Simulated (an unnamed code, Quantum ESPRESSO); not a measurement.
# Complex bands of BaO, rock salt type, lattice constant set to 5.69 Å, part 2 of 3

Wanted: the complex band structure of BaO, rock salt type, lattice constant set to 5.69 Å, as for a tunnel barrier.

Quantum ESPRESSO 7.5; plane-wave DFT, LDA, PseudoDojo norm-conserving pseudopotentials; cross-check by the unnamed code with PAW datasets.

So far. Step 2 (Ground state): The run needed 15 iterations to bring the estimated error under 1e-09 Ry.

### Step 3. Complex bands with pwcond.x

Level of this step: complex band structure by pwcond; plane-wave DFT, LDA, PseudoDojo norm-conserving pseudopotentials (Quantum ESPRESSO).

ikind = 0 solves one period of the crystal for all kz, real and complex, at each energy and k across. ewind and epsproj trim the two-dimensional plane-wave basis; nz1 sets the subslabs.

File cbs.in:

```
&inputcond
  outdir = './out'
  prefixl = 'scf'
  band_file = 'cbs'
  ikind = 0
  ewind = 4.0
  epsproj = 1e-05
  nz1 = 7
  energy0 = 7.44
  denergy = -0.24
/
4
  0.00000000 0.00000000 1.00000000
  0.50000000 0.00000000 1.00000000
  0.50000000 0.50000000 1.00000000
  0.25000000 0.00000000 1.00000000
40
```

Command:

```console
OMP_NUM_THREADS=1 mpirun -n 2 pwcond.x -in cbs.in > cbs.out
```

Log:

```text
[banner, memory and clock lines left out]
Program PWCOND v.7.5 starts

          URL

     ./out/scf.save/

     IMPORTANT: XC functional enforced from input :
     Exchange-correlation= PW
                           (   1   4   0   0   0   0   0)
     Any further DFT definition will be discarded
     Please, verify this is what you really want

     Check: negative core charge=   -0.000002
     Reading collected, re-writing distributed wavefunctions

===== INPUT FILE containing the left lead =====

     GEOMETRY:

     lattice parameter (alat)  =       7.6032  a.u.
     the volume                =     621.5891 (a.u.)^3
     the cross section         =      57.8086 (a.u.)^2
     l of the unit cell        =       1.4142 (alat)
     number of atoms/cell      =            4
     number of atomic types    =            2

     crystal axes: (cart. coord. in units of alat)
               a(1) = (  1.0000  0.0000  0.0000 )
               a(2) = (  0.0000  1.0000  0.0000 )
               a(3) = (  0.0000  0.0000  1.4142 )

   Cartesian axes

     site n.     atom                  positions (alat units)
          1        Ba     tau(  1)=(  0.0000  0.0000  1.4142  )
          2        O      tau(  2)=(  0.5000  0.5000  1.4142  )
          3        Ba     tau(  3)=(  0.5000  0.5000  0.7071  )
          4        O      tau(  4)=(  0.0000  0.0000  0.7071  )

     nr1s                      =           45
     nr2s                      =           45
     nr3s                      =           60
     nr1sx                     =           45
     nr2sx                     =           45
     nr3sx                     =           60
     nr1                       =           45
     nr2                       =           45
     nr3                       =           60
     nr1x                      =           45
     nr2x                      =           45
     nr3x                      =           60

 _______________________________
  Radii of nonlocal spheres:

     type       ibeta     ang. mom.          radius (alat units)
       Ba         1         0                    0.2775
       Ba         2         0                    0.2815
       Ba         3         1                    0.2499
       Ba         4         1                    0.2538
       Ba         5         2                    0.2841
       Ba         6         2                    0.2880
       O          1         0                    0.1762
       O          2         0                    0.1776
       O          3         1                    0.1894
       O          4         1                    0.1907
       O          5         2                    0.1789
----- General information -----

----- Complex band structure calculation -----

     nrx                       =           45
     nry                       =           45
     nz1                       =            7

     energy0               =         7.4E+00
     denergy               =        -2.4E-01
     nenergy               =         40
     ecut2d                =         7.2E+01
     ewind                 =         4.0E+00
     epsproj               =         1.0E-05

     number of k_|| points=    4
                       cryst. coord.
        k(    1) = (   0.0000000   0.0000000), wk =   0.2500000
        k(    2) = (   0.5000000   0.0000000), wk =   0.2500000
        k(    3) = (   0.5000000   0.5000000), wk =   0.2500000
        k(    4) = (   0.2500000   0.0000000), wk =   0.2500000
----- Information about left lead -----

     nocros                   =           31
     noins                    =           31
     norb                     =           93
     norbf                    =           93
     nrz                      =           60

      iorb      type   ibeta   ang. mom.   m       position (alat)
        1        1       1        0        1   taunew(   1)=(  0.0000  0.0000  0.0000)
        2        1       2        0        1   taunew(   2)=(  0.0000  0.0000  0.0000)
        3        1       3        1        1   taunew(   3)=(  0.0000  0.0000  0.0000)
        4        1       3        1        2   taunew(   4)=(  0.0000  0.0000  0.0000)
        5        1       3        1        3   taunew(   5)=(  0.0000  0.0000  0.0000)
        6        1       4        1        1   taunew(   6)=(  0.0000  0.0000  0.0000)
        7        1       4        1        2   taunew(   7)=(  0.0000  0.0000  0.0000)
        8        1       4        1        3   taunew(   8)=(  0.0000  0.0000  0.0000)
        9        1       5        2        1   taunew(   9)=(  0.0000  0.0000  0.0000)
       10        1       5        2        2   taunew(  10)=(  0.0000  0.0000  0.0000)
       11        1       5        2        3   taunew(  11)=(  0.0000  0.0000  0.0000)
       12        1       5        2        4   taunew(  12)=(  0.0000  0.0000  0.0000)
       13        1       5        2        5   taunew(  13)=(  0.0000  0.0000  0.0000)
       14        1       6        2        1   taunew(  14)=(  0.0000  0.0000  0.0000)
       15        1       6        2        2   taunew(  15)=(  0.0000  0.0000  0.0000)
       16        1       6        2        3   taunew(  16)=(  0.0000  0.0000  0.0000)
       17        1       6        2        4   taunew(  17)=(  0.0000  0.0000  0.0000)
       18        1       6        2        5   taunew(  18)=(  0.0000  0.0000  0.0000)
       19        2       1        0        1   taunew(  19)=(  0.5000  0.5000  0.0000)
       20        2       2        0        1   taunew(  20)=(  0.5000  0.5000  0.0000)
       21        2       3        1        1   taunew(  21)=(  0.5000  0.5000  0.0000)
       22        2       3        1        2   taunew(  22)=(  0.5000  0.5000  0.0000)
       23        2       3        1        3   taunew(  23)=(  0.5000  0.5000  0.0000)
       24        2       4        1        1   taunew(  24)=(  0.5000  0.5000  0.0000)
       25        2       4        1        2   taunew(  25)=(  0.5000  0.5000  0.0000)
       26        2       4        1        3   taunew(  26)=(  0.5000  0.5000  0.0000)
       27        2       5        2        1   taunew(  27)=(  0.5000  0.5000  0.0000)
       28        2       5        2        2   taunew(  28)=(  0.5000  0.5000  0.0000)
       29        2       5        2        3   taunew(  29)=(  0.5000  0.5000  0.0000)
       30        2       5        2        4   taunew(  30)=(  0.5000  0.5000  0.0000)
       31        2       5        2        5   taunew(  31)=(  0.5000  0.5000  0.0000)
       32        1       1        0        1   taunew(  32)=(  0.5000  0.5000  0.7071)
       33        1       2        0        1   taunew(  33)=(  0.5000  0.5000  0.7071)
       34        1       3        1        1   taunew(  34)=(  0.5000  0.5000  0.7071)
       35        1       3        1        2   taunew(  35)=(  0.5000  0.5000  0.7071)
       36        1       3        1        3   taunew(  36)=(  0.5000  0.5000  0.7071)
       37        1       4        1        1   taunew(  37)=(  0.5000  0.5000  0.7071)
       38        1       4        1        2   taunew(  38)=(  0.5000  0.5000  0.7071)
       39        1       4        1        3   taunew(  39)=(  0.5000  0.5000  0.7071)
       40        1       5        2        1   taunew(  40)=(  0.5000  0.5000  0.7071)
       41        1       5        2        2   taunew(  41)=(  0.5000  0.5000  0.7071)
       42        1       5        2        3   taunew(  42)=(  0.5000  0.5000  0.7071)
       43        1       5        2        4   taunew(  43)=(  0.5000  0.5000  0.7071)
       44        1       5        2        5   taunew(  44)=(  0.5000  0.5000  0.7071)
       45        1       6        2        1   taunew(  45)=(  0.5000  0.5000  0.7071)
       46        1       6        2        2   taunew(  46)=(  0.5000  0.5000  0.7071)
       47        1       6        2        3   taunew(  47)=(  0.5000  0.5000  0.7071)
       48        1       6        2        4   taunew(  48)=(  0.5000  0.5000  0.7071)
       49        1       6        2        5   taunew(  49)=(  0.5000  0.5000  0.7071)
       50        2       1        0        1   taunew(  50)=(  0.0000  0.0000  0.7071)
       51        2       2        0        1   taunew(  51)=(  0.0000  0.0000  0.7071)
       52        2       3        1        1   taunew(  52)=(  0.0000  0.0000  0.7071)
       53        2       3        1        2   taunew(  53)=(  0.0000  0.0000  0.7071)
       54        2       3        1        3   taunew(  54)=(  0.0000  0.0000  0.7071)
       55        2       4        1        1   taunew(  55)=(  0.0000  0.0000  0.7071)
       56        2       4        1        2   taunew(  56)=(  0.0000  0.0000  0.7071)
       57        2       4        1        3   taunew(  57)=(  0.0000  0.0000  0.7071)
       58        2       5        2        1   taunew(  58)=(  0.0000  0.0000  0.7071)
       59        2       5        2        2   taunew(  59)=(  0.0000  0.0000  0.7071)
       60        2       5        2        3   taunew(  60)=(  0.0000  0.0000  0.7071)
       61        2       5        2        4   taunew(  61)=(  0.0000  0.0000  0.7071)
       62        2       5        2        5   taunew(  62)=(  0.0000  0.0000  0.7071)
       63        1       1        0        1   taunew(  63)=(  0.0000  0.0000  1.4142)
       64        1       2        0        1   taunew(  64)=(  0.0000  0.0000  1.4142)
       65        1       3        1        1   taunew(  65)=(  0.0000  0.0000  1.4142)
       66        1       3        1        2   taunew(  66)=(  0.0000  0.0000  1.4142)
       67        1       3        1        3   taunew(  67)=(  0.0000  0.0000  1.4142)
       68        1       4        1        1   taunew(  68)=(  0.0000  0.0000  1.4142)
       69        1       4        1        2   taunew(  69)=(  0.0000  0.0000  1.4142)
       70        1       4        1        3   taunew(  70)=(  0.0000  0.0000  1.4142)
       71        1       5        2        1   taunew(  71)=(  0.0000  0.0000  1.4142)
       72        1       5        2        2   taunew(  72)=(  0.0000  0.0000  1.4142)
       73        1       5        2        3   taunew(  73)=(  0.0000  0.0000  1.4142)
       74        1       5        2        4   taunew(  74)=(  0.0000  0.0000  1.4142)
       75        1       5        2        5   taunew(  75)=(  0.0000  0.0000  1.4142)
       76        1       6        2        1   taunew(  76)=(  0.0000  0.0000  1.4142)
       77        1       6        2        2   taunew(  77)=(  0.0000  0.0000  1.4142)
       78        1       6        2        3   taunew(  78)=(  0.0000  0.0000  1.4142)
       79        1       6        2        4   taunew(  79)=(  0.0000  0.0000  1.4142)
       80        1       6        2        5   taunew(  80)=(  0.0000  0.0000  1.4142)
       81        2       1        0        1   taunew(  81)=(  0.5000  0.5000  1.4142)
       82        2       2        0        1   taunew(  82)=(  0.5000  0.5000  1.4142)
       83        2       3        1        1   taunew(  83)=(  0.5000  0.5000  1.4142)
       84        2       3        1        2   taunew(  84)=(  0.5000  0.5000  1.4142)
       85        2       3        1        3   taunew(  85)=(  0.5000  0.5000  1.4142)
       86        2       4        1        1   taunew(  86)=(  0.5000  0.5000  1.4142)
       87        2       4        1        2   taunew(  87)=(  0.5000  0.5000  1.4142)
       88        2       4        1        3   taunew(  88)=(  0.5000  0.5000  1.4142)
       89        2       5        2        1   taunew(  89)=(  0.5000  0.5000  1.4142)
       90        2       5        2        2   taunew(  90)=(  0.5000  0.5000  1.4142)
       91        2       5        2        3   taunew(  91)=(  0.5000  0.5000  1.4142)
       92        2       5        2        4   taunew(  92)=(  0.5000  0.5000  1.4142)
       93        2       5        2        5   taunew(  93)=(  0.5000  0.5000  1.4142)
 ngper, shell number =          333          46
 ngper, n2d =          333         108
---  E-Ef =    7.4400000  k =    0.0000000   0.0000000
---  ie =          1  ik =          1
 Nchannels of the left tip =            4
 Right moving states:
   k1(2pi/a)   k2(2pi/a)   E-Ef (eV)
   0.2425343   0.0000000   7.4400000
  -0.3951029  -0.0000000   7.4400000
  -0.3951029  -0.0000000   7.4400000
   0.4599684   0.0000000   7.4400000
 Left moving states:
   k1(2pi/a)   k2(2pi/a)   E-Ef (eV)
  -0.2425343  -0.0000000   7.4400000
   0.3951029  -0.0000000   7.4400000
   0.3951029  -0.0000000   7.4400000
  -0.4599684  -0.0000000   7.4400000

---  E-Ef =    7.2000000  k =    0.0000000   0.0000000
---  ie =          2  ik =          1
 Nchannels of the left tip =            4
 Right moving states:
   k1(2pi/a)   k2(2pi/a)   E-Ef (eV)
   0.1858281   0.0000000   7.2000000
   0.3578003   0.0000000   7.2000000
  -0.4290039   0.0000000   7.2000000
  -0.4290039   0.0000000   7.2000000
 Left moving states:
   k1(2pi/a)   k2(2pi/a)   E-Ef (eV)
  -0.1858281   0.0000000   7.2000000
  -0.3578003  -0.0000000   7.2000000
   0.4290039  -0.0000000   7.2000000
   0.4290039  -0.0000000   7.2000000
[... further energies and points left out ...]
---  E-Ef =   -1.6800000  k =    0.2500000   0.0000000
---  ie =         39  ik =          4
 Nchannels of the left tip =            0
 Right moving states:
   k1(2pi/a)   k2(2pi/a)   E-Ef (eV)
 Left moving states:
   k1(2pi/a)   k2(2pi/a)   E-Ef (eV)

---  E-Ef =   -1.9200000  k =    0.2500000   0.0000000
---  ie =         40  ik =          4
 Nchannels of the left tip =            0
 Right moving states:
   k1(2pi/a)   k2(2pi/a)   E-Ef (eV)
 Left moving states:
   k1(2pi/a)   k2(2pi/a)   E-Ef (eV)

Note: The following floating-point exceptions are signalling: IEEE_UNDERFLOW_FLAG IEEE_DENORMAL
Note: The following floating-point exceptions are signalling: IEEE_UNDERFLOW_FLAG IEEE_DENORMAL
```

This step gave:

* peak of the smallest κ at the zone centre: 0.234 Å⁻¹
* energy of the peak at the zone centre: 1.44 eV
* peak of the smallest κ at (1/2, 0): 0.35 Å⁻¹
* peak of the smallest κ at (1/2, 1/2): 0.278 Å⁻¹
* peak of the smallest κ at (1/4, 0): 0.282 Å⁻¹

K across = (0, 0) in the cell's reciprocal vectors; values within 0.0025 1/Å of each other count once, columns are sorted by size at each energy, a dash where no further value was kept. The Im kz of the slowest decaying states by energy, zero at the highest filled level of the SCF mesh:

| energy (eV) | decay 1 (Å⁻¹) | decay 2 (Å⁻¹) | decay 3 (Å⁻¹) |
| --- | --- | --- | --- |
| -1.92 | 0.297 | 0.853 | 1.09 |
| -1.44 | 0.194 | 0.775 | 1.02 |
| -0.96 | 0.67 | 0.955 | 1.26 |
| -0.48 | 0.485 | 0.88 | 1.21 |
| -0.24 | 0.207 | 0.84 | 1.18 |
| 0.00 | 0.116 | 0.242 | 0.385 |
| 0.24 | 0.161 | 0.165 | 0.467 |
| 0.72 | 0.214 | 0.261 | 0.522 |
| 1.20 | 0.232 | 0.315 | 0.53 |
| 1.68 | 0.232 | 0.35 | 0.372 |
| 2.16 | 0.212 | 0.372 | 0.496 |
| 2.64 | 0.159 | 0.385 | 0.461 |
| 2.88 | 0.103 | 0.388 | 0.439 |
| 3.36 | 0.386 | 0.39 | 0.637 |
| 3.84 | 0.316 | 0.383 | 0.558 |
| 4.32 | 0.212 | 0.368 | 0.487 |
| 4.80 | 0.101 | 0.34 | 0.424 |
| 5.28 | 0.211 | 0.286 | 0.366 |
| 5.76 | 0.158 | 0.258 | 0.305 |
| 6.00 | 0.223 | 0.269 | 0.541 |
| 6.48 | 0.175 | 0.269 | 0.284 |
| 6.96 | 0.281 | 0.284 | 0.86 |
| 7.44 | 0.269 | 0.848 | 2.06 |

K across = (0, 0) in the cell's reciprocal vectors. Table of Re kz of states that move upwards by energy, zero at the highest filled level of the SCF mesh:

| energy (eV) | channel 1 (Å⁻¹) | channel 2 (Å⁻¹) | channel 3 (Å⁻¹) | channel 4 (Å⁻¹) |
| --- | --- | --- | --- | --- |
| -1.92 | - | - | - | - |
| -1.20 | - | - | - | - |
| -0.48 | -0.268 | -0.170 | - | - |
| 0.00 | -0.0258 | - | - | - |
| 0.72 | - | - | - | - |
| 1.44 | - | - | - | - |
| 2.16 | 0.0997 | - | - | - |
| 2.88 | 0.492 | - | - | - |
| 3.36 | -0.465 | 0.180 | - | - |
| 4.08 | -0.270 | 0.381 | - | - |
| 4.80 | -0.527 | 0.121 | 0.121 | - |
| 5.52 | -0.280 | 0.337 | 0.337 | - |
| 6.00 | 0.432 | 0.432 | - | - |
| 6.72 | -0.550 | -0.550 | - | - |
| 7.44 | -0.436 | -0.436 | 0.268 | 0.508 |

K across = (1/2, 0) in the cell's reciprocal vectors; values within 0.0025 1/Å of each other count once, columns are sorted by size at each energy, a dash where no further value was kept. Table of Im kz of the slowest decaying states by energy, zero at the highest filled level of the SCF mesh:

| energy (eV) | decay 1 (Å⁻¹) | decay 2 (Å⁻¹) | decay 3 (Å⁻¹) |
| --- | --- | --- | --- |
| -1.92 | 0.177 | 0.184 | 0.509 |
| -1.68 | 0.414 | 0.431 | 0.571 |
| -1.20 | 0.11 | 0.131 | 0.238 |
| -0.96 | 0.153 | 0.267 | 0.384 |
| -0.72 | 0.414 | 0.443 | 0.451 |
| -0.24 | 0.062 | 0.519 | 0.528 |
| 0.00 | 0.162 | 0.538 | 0.545 |
| 0.24 | 0.21 | 0.55 | 0.556 |
| 0.72 | 0.268 | 0.562 | 0.567 |
| 0.96 | 0.287 | 0.563 | 0.567 |
| 1.20 | 0.302 | 0.561 | 0.565 |
| 1.68 | 0.323 | 0.55 | 0.554 |
| 1.92 | 0.33 | 0.541 | 0.546 |
| 2.16 | 0.334 | 0.531 | 0.535 |
| 2.64 | 0.339 | 0.502 | 0.507 |
| 2.88 | 0.34 | 0.484 | 0.489 |
| 3.36 | 0.338 | 0.438 | 0.442 |
| 3.60 | 0.337 | 0.405 | 0.41 |
| 3.84 | 0.35 | 0.353 | 0.572 |
| 4.32 | 0.284 | 0.287 | 0.538 |
| 4.56 | 0.201 | 0.518 | 0.522 |
| 4.80 | 0.062 | 0.173 | 0.206 |
| 5.28 | 0.114 | 0.125 | 0.441 |
| 5.52 | 0.378 | 0.389 | 0.407 |
| 5.76 | 0.327 | 0.333 | 0.365 |
| 6.24 | 0.233 | 0.236 | 0.241 |
| 6.48 | 0.034 | 0.192 | - |
| 6.72 | 0.123 | 0.847 | 0.855 |
| 7.20 | 0.068 | 0.246 | 0.262 |
| 7.44 | 0.032 | 0.339 | 0.356 |

K across = (1/2, 1/2) in the cell's reciprocal vectors; values within 0.0025 1/Å of each other count once, columns are sorted by size at each energy, a dash where no further value was kept. Im kz of the slowest decaying states against energy, zero at the highest filled level of the SCF mesh:

| energy (eV) | decay 1 (Å⁻¹) | decay 2 (Å⁻¹) | decay 3 (Å⁻¹) |
| --- | --- | --- | --- |
| -1.92 | 0.313 | 0.809 | 1.77 |
| -1.44 | 0.219 | 0.73 | 1.73 |
| -0.96 | 0.625 | 1.69 | 1.93 |
| -0.48 | 0.454 | 1.64 | 1.90 |
| -0.24 | 0.267 | 1.62 | 1.88 |
| 0.00 | 0.081 | 0.167 | 1.60 |
| 0.24 | 0.17 | 0.283 | 0.443 |
| 0.72 | 0.251 | 0.311 | 0.661 |
| 1.20 | 0.278 | 0.295 | 0.768 |
| 1.68 | 0.204 | 0.321 | 0.836 |
| 2.16 | 0.336 | 0.884 | 1.37 |
| 2.64 | 0.342 | 0.919 | 1.32 |
| 2.88 | 0.342 | 0.934 | 1.29 |
| 3.36 | 0.337 | 0.958 | 1.23 |
| 3.84 | 0.324 | 0.977 | 1.17 |
| 4.32 | 0.3 | 0.993 | 1.10 |
| 4.80 | 0.261 | 1.01 | 1.03 |
| 5.28 | 0.192 | 0.955 | 1.02 |
| 5.76 | 0.871 | 1.04 | 1.32 |
| 6.00 | 0.826 | 1.05 | 1.29 |
| 6.48 | 0.727 | 1.09 | 1.19 |
| 6.96 | 0.261 | 0.618 | 1.11 |
| 7.44 | 0.363 | 0.499 | 1.08 |

K across = (1/4, 0) in the cell's reciprocal vectors; values within 0.0025 1/Å of each other count once, columns are sorted by size at each energy, a dash where no further value was kept. Table of Im kz of the slowest decaying states by energy, zero at the highest filled level of the SCF mesh:

| energy (eV) | decay 1 (Å⁻¹) | decay 2 (Å⁻¹) | decay 3 (Å⁻¹) |
| --- | --- | --- | --- |
| -1.92 | 0.263 | 0.673 | 0.749 |
| -1.68 | 0.208 | 0.617 | 0.702 |
| -1.44 | 0.116 | 0.546 | 0.644 |
| -1.20 | 0.444 | 0.569 | 1.21 |
| -0.96 | 0.254 | 0.456 | 1.18 |
| -0.72 | 0.116 | 0.119 | 0.326 |
| -0.48 | 0.208 | 0.387 | 0.394 |
| -0.24 | 0.032 | 0.441 | 0.47 |
| 0.00 | 0.109 | 0.147 | 0.499 |
| 0.24 | 0.188 | 0.193 | 0.515 |
| 0.72 | 0.243 | 0.269 | 0.527 |
| 0.96 | 0.258 | 0.295 | 0.526 |
| 1.20 | 0.269 | 0.315 | 0.522 |
| 1.44 | 0.276 | 0.332 | 0.515 |
| 1.68 | 0.28 | 0.346 | 0.506 |
| 1.92 | 0.282 | 0.356 | 0.494 |
| 2.16 | 0.281 | 0.365 | 0.479 |
| 2.40 | 0.278 | 0.371 | 0.462 |
| 2.64 | 0.272 | 0.375 | 0.442 |
| 2.88 | 0.264 | 0.375 | 0.418 |
| 3.12 | 0.253 | 0.334 | 0.39 |
| 3.36 | 0.169 | 0.238 | 0.355 |
| 3.60 | 0.22 | 0.311 | 0.386 |
| 3.84 | 0.203 | 0.244 | 0.384 |
| 4.08 | 0.157 | 0.364 | 0.379 |
| 4.32 | 0.019 | 0.325 | 0.374 |
| 4.56 | 0.157 | 0.278 | 0.366 |
| 4.80 | 0.201 | 0.218 | 0.357 |
| 5.28 | 0.172 | 0.331 | 0.587 |
| 5.52 | 0.097 | 0.314 | 0.525 |
| 5.76 | 0.293 | 0.464 | 0.618 |
| 6.00 | 0.239 | 0.269 | 0.4 |
| 6.24 | 0.256 | 0.329 | 0.6 |
| 6.48 | 0.119 | 0.327 | 0.332 |
| 6.72 | 0.318 | 0.409 | 0.597 |
| 6.96 | 0.302 | 0.451 | 0.604 |
| 7.20 | 0.223 | 0.331 | 0.465 |
| 7.44 | 0.1 | 0.12 | 0.358 |

(Part 2 of 3 ends here.)

[Logs are printed without paths, hosts, clocks, repeated set-up lines and the standing remarks that a program may print on its own settings, such as how far it seeks lower states.]

[Hosts, paths, dates, database ids (printed as entryN), source tags and the programs' standing remarks are cut or masked in the printed files.]

[Maps of the electrostatic potential energy from the unnamed code leave out the sawtooth potential of an applied field or a dipole correction, so their vacuum need not be flat; planar profiles and work functions include it.]
